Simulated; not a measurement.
**vacancy in Cu(100), 2x2: scattering by a point defect**

How strong a scatterer is vacancy in Cu(100), 2x2, and does relaxation matter?

Main program and level: unnamed code; plane-wave DFT, PBE, PAW files; ballistic transport by layer matching (Landauer), zero bias; PAW set soft_1, in the first sound run; inputs show where later runs differ.

**1. Set-up**

The cell holds 55 atoms: 55 Cu. Cell: a = 5.112 Å, b = 5.112 Å, c = 25.305 Å, α = 90.0°, β = 90.0°, γ = 90.0°. It derives from Cu. Regions: lead, 32 atoms (32 Cu); scattering region, 23 atoms (23 Cu). The structure is stacked along c, and the current runs across the ab planes.

**2. Transmission at ideal sites**

The defect sits in one plane of the supercell, all atoms on ideal sites; the layers about the cell's end are the lead. The mesh across the current, 10×10, is finer than the density's, because channels open and close sharply across the zone. Energies from -0.1 to 0.1 eV in steps of 0.05 eV are too few for the program's thermal sum, so it prints no conductance; for a metal the transmission near the Fermi level serves, at a fraction of the cost.

Contents of input.yaml:

```yaml
crystal:
  lattice:
    - [5.1123254594, 0.0, 0.0]
    - [0.0, 5.1123254594, 0.0]
    - [0.0, 0.0, 25.30472]
  atoms:
    - { symbol: Cu, position: [0.0, 0.0, 0.0357142857] }
    - { symbol: Cu, position: [0.0, 0.5, 0.0357142857] }
    - { symbol: Cu, position: [0.5, 0.0, 0.0357142857] }
    - { symbol: Cu, position: [0.5, 0.5, 0.0357142857] }
    - { symbol: Cu, position: [0.25, 0.25, 0.1071428571] }
    - { symbol: Cu, position: [0.25, 0.75, 0.1071428571] }
    - { symbol: Cu, position: [0.75, 0.25, 0.1071428571] }
    - { symbol: Cu, position: [0.75, 0.75, 0.1071428571] }
    - { symbol: Cu, position: [0.0, 0.0, 0.1785714286] }
    - { symbol: Cu, position: [0.0, 0.5, 0.1785714286] }
    - { symbol: Cu, position: [0.5, 0.0, 0.1785714286] }
    - { symbol: Cu, position: [0.5, 0.5, 0.1785714286] }
    - { symbol: Cu, position: [0.25, 0.25, 0.25] }
    - { symbol: Cu, position: [0.25, 0.75, 0.25] }
    - { symbol: Cu, position: [0.75, 0.25, 0.25] }
    - { symbol: Cu, position: [0.75, 0.75, 0.25] }
    - { symbol: Cu, position: [0.0, 0.0, 0.3214285714] }
    - { symbol: Cu, position: [0.0, 0.5, 0.3214285714] }
    - { symbol: Cu, position: [0.5, 0.0, 0.3214285714] }
    - { symbol: Cu, position: [0.5, 0.5, 0.3214285714] }
    - { symbol: Cu, position: [0.25, 0.25, 0.3928571429] }
    - { symbol: Cu, position: [0.25, 0.75, 0.3928571429] }
    - { symbol: Cu, position: [0.75, 0.25, 0.3928571429] }
    - { symbol: Cu, position: [0.75, 0.75, 0.3928571429] }
    - { symbol: Cu, position: [0.0, 0.0, 0.4642857143] }
    - { symbol: Cu, position: [0.0, 0.5, 0.4642857143] }
    - { symbol: Cu, position: [0.5, 0.0, 0.4642857143] }
    - { symbol: Cu, position: [0.5, 0.5, 0.4642857143] }
    - { symbol: Cu, position: [0.25, 0.75, 0.5357142857] }
    - { symbol: Cu, position: [0.75, 0.25, 0.5357142857] }
    - { symbol: Cu, position: [0.75, 0.75, 0.5357142857] }
    - { symbol: Cu, position: [0.0, 0.0, 0.6071428571] }
    - { symbol: Cu, position: [0.0, 0.5, 0.6071428571] }
    - { symbol: Cu, position: [0.5, 0.0, 0.6071428571] }
    - { symbol: Cu, position: [0.5, 0.5, 0.6071428571] }
    - { symbol: Cu, position: [0.25, 0.25, 0.6785714286] }
    - { symbol: Cu, position: [0.25, 0.75, 0.6785714286] }
    - { symbol: Cu, position: [0.75, 0.25, 0.6785714286] }
    - { symbol: Cu, position: [0.75, 0.75, 0.6785714286] }
    - { symbol: Cu, position: [0.0, 0.0, 0.75] }
    - { symbol: Cu, position: [0.0, 0.5, 0.75] }
    - { symbol: Cu, position: [0.5, 0.0, 0.75] }
    - { symbol: Cu, position: [0.5, 0.5, 0.75] }
    - { symbol: Cu, position: [0.25, 0.25, 0.8214285714] }
    - { symbol: Cu, position: [0.25, 0.75, 0.8214285714] }
    - { symbol: Cu, position: [0.75, 0.25, 0.8214285714] }
    - { symbol: Cu, position: [0.75, 0.75, 0.8214285714] }
    - { symbol: Cu, position: [0.0, 0.0, 0.8928571429] }
    - { symbol: Cu, position: [0.0, 0.5, 0.8928571429] }
    - { symbol: Cu, position: [0.5, 0.0, 0.8928571429] }
    - { symbol: Cu, position: [0.5, 0.5, 0.8928571429] }
    - { symbol: Cu, position: [0.25, 0.25, 0.9642857143] }
    - { symbol: Cu, position: [0.25, 0.75, 0.9642857143] }
    - { symbol: Cu, position: [0.75, 0.25, 0.9642857143] }
    - { symbol: Cu, position: [0.75, 0.75, 0.9642857143] }
kpoints:
  mp_grid: { grid: [4, 4, 1] }
hamiltonian:
  xc: pbe
  pseudopotentials: { kind: paw, paw: { folder: soft_1 } }
scf:
  occupations: { method: fermi_dirac, width: 0.1 }
output:
  transmission: { leads: [[0, 4]], kmesh: [10, 10], e_range: [-0.1, 0.1], de: 0.05 }
  write_potential: true
  write_density: true
  volumetric_format: npy
  elf: true
```

Command:

```
$ dft run input.yaml --threads 4 --pin off --max-ram 15360MiB --backend cpu --events-out ev --progress --plain --runs-dir out
```

Numbers of over 12 decimals in the logs are rounded to 6 here.

What it wrote:

```text
Engine: dft, aarch64-unknown-linux-gnu
Pseudopotentials: kind: paw
Pseudopotential: Cu, paw, valence charge 19, recommended cutoff 420 eV (normal), soft_1/Cu.paw
Functional definition: PBE
  parameter kappa = 0.804
  parameter beta = 0.066725
  exchange = pbe_x(kappa = kappa, mu = beta*pi^2/3)
  correlation = pbe_c(beta = beta)
Crystal: 55 atoms, lattice volume = 661.361 Å³
Basis set: ecut = 420 eV, 12885 PW (Γ)
Bands: 627, of which v1, the nominal top of the filled ones, is band 523 counted from 1 (522 counted from 0)
Symmetry: 16 space group operations
Space group: P4/mmm (ITA 123), of the structure as read, at distance tolerance 8.7e-5 Å
k-points: 6 of 16
Non-local potential: Cu, projectors of the file, l = 0: 3, l = 1: 2, l = 2: 3, l = 3: 1
PAW form: soft (Blöchl's): semilocal exchange-correlation on the pseudo side does not see the compensation charge
PAW one-centre angular grid: Cu, 590 points (default); XC on 64 Gauss nodes
Initial density: superposition of atomic densities (chi_scale 0.1, normalization cell)
Initial wavefunctions: pseudopotential atomic-orbital guess
Functional: x = pbe(κ = 0.804, μ = 0.219515), c = pbe(β = 0.066725)
SCF iter   1: F=—  HF=-364433.934353 eV  |F-HF|=—  |Δ(HF+E_count)|=         —  Δρ=2.66e-1  dr2=2.80e2  ethr=3.10e-3  ⟨swp⟩=4.7  Hψ=11043  notcnv=0  defer=28
preconditioner: auto → LDOS  [metal: Δε(μ)=0.024 eV  Ē_g=9.028 eV  σ=0.100 eV  W_gap=0.06  n_scr=306 (ndim 8)  ℏωp=35.5 eV  f_vac=0.010  D(μ)=31.36/eV (n_scr^D=306)  β→1.0]
SCF iter   2: F=—  HF=-364716.707185 eV  |F-HF|=—  |Δ(HF+E_count)|=    2.83e2  Δρ=5.35e-1  dr2=9.66e2  ethr=3.10e-3  ⟨swp⟩=4.0  Hψ=11585  notcnv=0  defer=436  recentre
SCF iter   3: F=—  HF=-364388.334104 eV  |F-HF|=—  |Δ(HF+E_count)|=    3.28e2  Δρ=7.42e-2  dr2=2.28e1  ethr=3.10e-3  ⟨swp⟩=4.0  Hψ=9847  notcnv=0  defer=478
SCF iter   4: F=—  HF=-364383.845028 eV  |F-HF|=—  |Δ(HF+E_count)|=    4.49e0  Δρ=1.21e-2  dr2=5.13e-1  ethr=2.18e-3  ⟨swp⟩=2.5  Hψ=5990  notcnv=0  defer=454
SCF iter   5: F=—  HF=-364383.879850 eV  |F-HF|=—  |Δ(HF+E_count)|=   3.48e-2  Δρ=7.63e-3  dr2=2.56e-1  ethr=4.91e-5  ⟨swp⟩=2.0  Hψ=7470  notcnv=0  defer=454
SCF iter   6: F=—  HF=-364383.899734 eV  |F-HF|=—  |Δ(HF+E_count)|=   1.99e-2  Δρ=4.09e-3  dr2=7.69e-2  ethr=2.45e-5  ⟨swp⟩=2.0  Hψ=6447  notcnv=0  defer=454
SCF iter   7: F=—  HF=-364383.888871 eV  |F-HF|=—  |Δ(HF+E_count)|=   1.09e-2  Δρ=1.07e-3  dr2=6.26e-3  ethr=7.36e-6  ⟨swp⟩=2.0  Hψ=5078  notcnv=0  defer=454
SCF iter   8: F=—  HF=-364383.888174 eV  |F-HF|=—  |Δ(HF+E_count)|=   6.97e-4  Δρ=2.62e-4  dr2=4.16e-4  ethr=5.99e-7  ⟨swp⟩=2.0  Hψ=4963  notcnv=0  defer=454
SCF iter   9: F=—  HF=-364383.888126 eV  |F-HF|=—  |Δ(HF+E_count)|=   4.79e-5  Δρ=1.46e-4  dr2=8.27e-5  ethr=3.98e-8  ⟨swp⟩=2.0  Hψ=5028  notcnv=0  defer=454
SCF iter  10: F=—  HF=-364383.888359 eV  |F-HF|=—  |Δ(HF+E_count)|=   2.33e-4  Δρ=2.93e-5  dr2=5.41e-6  ethr=7.91e-9  ⟨swp⟩=2.0  Hψ=5015  notcnv=0  defer=454
SCF iter  11: F=—  HF=-364383.888360 eV  |F-HF|=—  |Δ(HF+E_count)|=   9.40e-7  Δρ=1.86e-5  dr2=1.58e-6  ethr=5.18e-10  ⟨swp⟩=2.0  Hψ=5049  notcnv=0  defer=454
SCF iter  12: F=—  HF=-364383.888360 eV  |F-HF|=—  |Δ(HF+E_count)|=   7.16e-9  Δρ=7.96e-6  dr2=3.28e-7  ethr=1.52e-10  ⟨swp⟩=2.0  Hψ=4973  notcnv=0  defer=454
SCF iter  13: F=-364383.888360 eV  HF=-364383.888360 eV  |F-HF|=6.26e-8  |Δ(HF+E_count)|=   9.18e-8  Δρ=3.65e-6  dr2=7.08e-8  ethr=9.57e-12  ⟨swp⟩=7.7  Hψ=13607  notcnv=0
SCF 1 converged in 13 iterations: F = -364383.888360 eV  dr2 = 7.08e-8
  greatest PAW one-centre occupation: 1.000 electrons in one spin orbital (limit 2), on the Cu atom at site 29 (counted from 0), in its partial waves of l = 0
transmission: 87 of 840 steps passed
transmission: 171 of 840 steps passed
[...]
transmission: 840 of 840 steps passed
SCF converged after 13 iterations
Free energy (F): -364383.888360 eV
Harris-Foulkes:  -364383.888360 eV  (|F-HF|=6.26e-8)
Internal energy: -364383.227024 eV  (E = F + TS)
E sigma→0 (E₀):  -364383.557692 eV
Entropy (-TS):   -0.661336 eV (-12.024 meV/atom)
Fermi energy:    16.018425 eV
--- Per-component energies (eV) ---
  E_band       = -20570.810107
  E_kinetic    = 14392.226461
  E_local      = -255255.093283  (includes V_loc(G=0)·N_el)
  E_nonlocal   = 48943.488052
  E_hartree    = 108509.454653
  E_xc         = -3791.827788
  E_vxc        = -4896.006265  (∫ρ·V_xc dr)
  E_paw        = -99823.397104  (= ΣΔE_a)
  E_vpaw       = -40774.488964  (= ΣTr[D̂ρ^β])
  E_aug_tail   = 0.056536  (compensation charges beyond the density's cutoff)
  E_ewald      = -177358.134552
  E_smearing   = -0.661336  (= −TS)
  E_closure    = -0.000000  (closes the sum)
  Σ components = -364383.888360   (vs F -364383.888360, Δ=0.00e0)
--- Band table (eV; the first three rows and the last of 6) ---
  k-point 0: bands = [... 519 lower, 15.5684, 15.5684, 15.5839, 15.5850, 15.6539, 15.6570, 15.6570, 15.6723, ... 100 higher]
  k-point 1: bands = [... 519 lower, 15.8853, 15.8990, 15.9877, 16.0053, 16.0163, 16.0512, 16.1611, 16.1670, ... 100 higher]
  k-point 2: bands = [... 519 lower, 16.4441, 16.4463, 16.4506, 16.4516, 16.4538, 16.4569, 16.5517, 16.5713, ... 100 higher]
  k-point 5: bands = [... 519 lower, 15.3026, 15.3026, 15.3105, 15.3805, 16.2029, 16.2029, 16.2266, 16.2660, ... 100 higher]
--- Transmission ---
  basis      : 225 plane waves across, 40 finite elements along
  points     : 21, standing for a mesh of 10 x 10
  energies   : 5 from -0.100000 to 0.100000 eV about the Fermi level, 0.050000 eV apart; the leads are filled to 0.000000 eV, and channels, transmission and decay are at 0.000000 eV
  crystal 0  : Cu4, at the sites [0, 4], period 1.8075 Å, over 23.50 Å; its Hamiltonian steps by up to 4.0 meV
    offset         : up to 0.0000 Å between an atom of the period and one for which it stands
    channels       : 3.650000e0 a spin
    conductance    : none, the energies end too early or step too widely for 300 K: set another output.transmission.e_range or a lower de, or, where they end at an eighth of basis.ecutwfc, a higher one
  junction   : crystal 0 to crystal 0, 1.11 to 24.61 Å
    transmission   : 3.206703e0 a spin
    conductance    : none, the energies end too early or step too widely for 300 K: set another output.transmission.e_range or a lower de, or, where they end at an eighth of basis.ecutwfc, a higher one
```

Elapsed: 5.6 min, on 4 threads of Arm Neoverse V1, shared host; peak memory 7.2 GiB; 21 min of CPU time.

The column dr2 measures how far the density is from self-consistency, as an energy; F and HF (Harris–Foulkes) agree once it is small.

This run has no spin polarisation although its electron count is odd.

Numbers from this step:

| Property | Result |
| --- | --- |
| free energy | -364383.8884 eV |
| energy at zero smearing | -364383.5577 eV |
| Fermi energy | 16.02 eV |
| cell area | 26.14 Å² |
| transmission per spin nearest the Fermi level | 3.207 |
| open channels per spin nearest the Fermi level | 3.65 |
| step of the lead's potential | 4 meV |

Per spin. Table of transmission, zone mean by energy, zero at the Fermi level:

| energy (eV) | transmission, zone mean |
| --- | --- |
| -0.1000 | 3.17 |
| -0.0500 | 3.18 |
| 0.0000 | 3.21 |
| 0.0500 | 3.25 |
| 0.1000 | 3.28 |

Per spin. The open channels, zone mean, lead by energy, zero at the Fermi level:

| energy (eV) | open channels, zone mean, lead |
| --- | --- |
| -0.1000 | 3.57 |
| -0.0500 | 3.57 |
| 0.0000 | 3.65 |
| 0.0500 | 3.65 |
| 0.1000 | 3.65 |

Transmission over k1 and k2. At 0.0000 eV from the Fermi level.

Ten even steps from '0' (0.96) to '9' (3.76):
```
9999939999
9999878999
9998616899
9986636689
3371303173
9986636689
9998616899
9999878999
9999939999
9999939999
```
Columns: k1 (b1) from -0.5 to 0.4; rows upwards: k2 (b2) from -0.5 to 0.4.

Open channels over k1 and k2. At 0.0000 eV from the Fermi level.

Ten even steps from '_' (1.00) to '@' (4.00):
```
@@@@@@@@@@@@@@@@@@@@
@@@@@@@@@@@@@@@@@@@@
@@@@@@@@**--**@@@@@@
@@@@@@****--****@@@@
--@@@@----__----@@@@
@@@@@@****--****@@@@
@@@@@@@@**--**@@@@@@
@@@@@@@@@@@@@@@@@@@@
@@@@@@@@@@@@@@@@@@@@
@@@@@@@@@@--@@@@@@@@
```
Columns: k1 (b1) from -0.5 to 0.4; rows upwards: k2 (b2) from -0.5 to 0.4.

ELF in the ca plane at fractional y = 0.000, with atoms of Cu within 0.2 Å of it. It is the smooth field of the valence electrons, not physical close to the nuclei.

Ten even steps from '0' (0.15) to '9' (0.66), each cell a mean:
```
50011110045001111004500111100440011110044001
00011120000001111000000222200000011110000001
01221122100122112210012211221001221122100122
01221122110122112211112211221101221122101122
00121121000012112100001211210000121121000012
10011110011001111001100122100110011110011001
91001110089000111008900011100890001110098000
50011110045001111004500011000440011110044001
00011120000001112000000000000000021110000001
01221122100122112210001100010001221122100122
01221122110122112211111100011111221122101122
00121121000012112100000000000000121121000012
10011110011001111001100000000110011110011001
91001110089000111008900011000890001110098000
```
Columns run along c (16.0 Å, from fractional 0.18 to 0.82 of the cell), rows up along a (5.1 Å). Atoms in or near the plane, at fractional coordinates: Cu at (0.32, 0.00), Cu at (0.32, 0.50), Cu at (0.46, 0.00), Cu at (0.46, 0.50), Cu at (0.61, 0.00), Cu at (0.61, 0.50), Cu at (0.75, 0.00), Cu at (0.75, 0.50).

Electrostatic potential energy in the ca plane at fractional y = 0.000, with atoms of Cu within 0.2 Å of it. With pseudopotentials it is smooth inside the atoms' cores, unlike the true potential.

Values in eV, 8 rows by 16 columns, each cell a mean:
```
-19  17  14 -33   1  18  -1 -31  15  17 -22 -13  18  10 -35   7
 13  16  17  11  16  16  15  11  17  16  13  14  16  16  11  16
  6  17  16   2  13  17  13   2  16  17   6   9  17  16   1  15
-28  17  12 -44  -4  18  -6 -42  13  17 -31 -21  18   8 -46   3
-19  17  14 -33   1  18  -1 -31  15  18 -22 -13  18  10 -35   7
 13  16  17  11  16  16  16  11  18  18  13  14  16  16  11  16
  6  17  16   2  13  17  13   2  17  18   6   9  17  16   1  15
-28  17  12 -44  -4  18  -6 -42  14  17 -31 -21  18   8 -46   3
```
Columns run along c (16.0 Å, from fractional 0.18 to 0.82 of the cell; values clipped at the 3rd and 97th percentile), rows up along a (5.1 Å). Atoms in or near the plane, at fractional coordinates: Cu at (0.32, 0.00), Cu at (0.32, 0.50), Cu at (0.46, 0.00), Cu at (0.46, 0.50), Cu at (0.61, 0.00), Cu at (0.61, 0.50), Cu at (0.75, 0.00), Cu at (0.75, 0.50).

Valence density in the ca plane at fractional y = 0.000, with atoms of Cu within 0.2 Å of it. It is the smooth field of the valence electrons, not physical close to the nuclei.

Values in e/Å³, 8 rows by 16 columns, each cell a mean:
```
 8  0  0 12  1  0  2 12  0  0  9  5  0  0 13  1
 0  0  0  0  0  0  0  0  0  0  0  0  0  0  0  0
 1  0  0  1  0  0  0  1  0  0  1  1  0  0  1  0
15  0  0 25  2  0  3 24  0  0 17 10  0  1 26  1
 8  0  0 12  1  0  2 12  0  0  9  5  0  0 13  1
 0  0  0  0  0  0  0  0  0  0  0  0  0  0  0  0
 1  0  0  1  0  0  0  1  0  0  1  1  0  0  1  0
15  0  0 25  2  0  3 24  0  0 17 10  0  1 26  1
```
Columns run along c (16.0 Å, from fractional 0.18 to 0.82 of the cell), rows up along a (5.1 Å). Atoms in or near the plane, at fractional coordinates: Cu at (0.32, 0.00), Cu at (0.32, 0.50), Cu at (0.46, 0.00), Cu at (0.46, 0.50), Cu at (0.61, 0.00), Cu at (0.61, 0.50), Cu at (0.75, 0.00), Cu at (0.75, 0.50).

Over the solved energies the transmission per spin lies between 3.17 and 3.28, out of 3.62 channels of the lead on average (up to 3.65).

**3. Resistance at ideal sites**

This step: plane-wave DFT, PBE, PAW files; ballistic transport by layer matching (Landauer), zero bias; area resistance of the defect plane and resistivity an atomic per cent; PAW set soft_1.

This step gave:

| Quantity | Value |
| --- | --- |
| area resistance | 0.1193 fΩ m² |
| T over the leads' mean channel count | 0.8864 |
| resistivity per at.% scaled from this dense plane, with the factor 3/4 for isotropic scattering | 1.980 µΩ cm |

Averaged over the energies near the Fermi level, 88.6 % of the channels pass, which makes 0.119 fΩ m².

By hand, with T and the leads' channels N averaged over the energies near the Fermi level: RA = A (h/2e²)(1/T − 1/N) = 26.14×10⁻²⁰ m² × 12 906 Ω × (1/3.212 − 1/3.623) = 0.119 fΩ m². Per atomic per cent: RA × A / V_atom × 0.01 × 3/4 = 1.98 µΩ cm, with the host's V_atom = 11.81 Å³.

[end of part 1 of 3]

[Logs are printed without paths, hosts, clocks, repeated set-up lines and the standing remarks that a program may print on its own settings, such as how far it seeks lower states.]

[Hosts, paths, dates, database ids (printed as entryN), source tags and the programs' standing remarks are cut or masked in the printed files.]
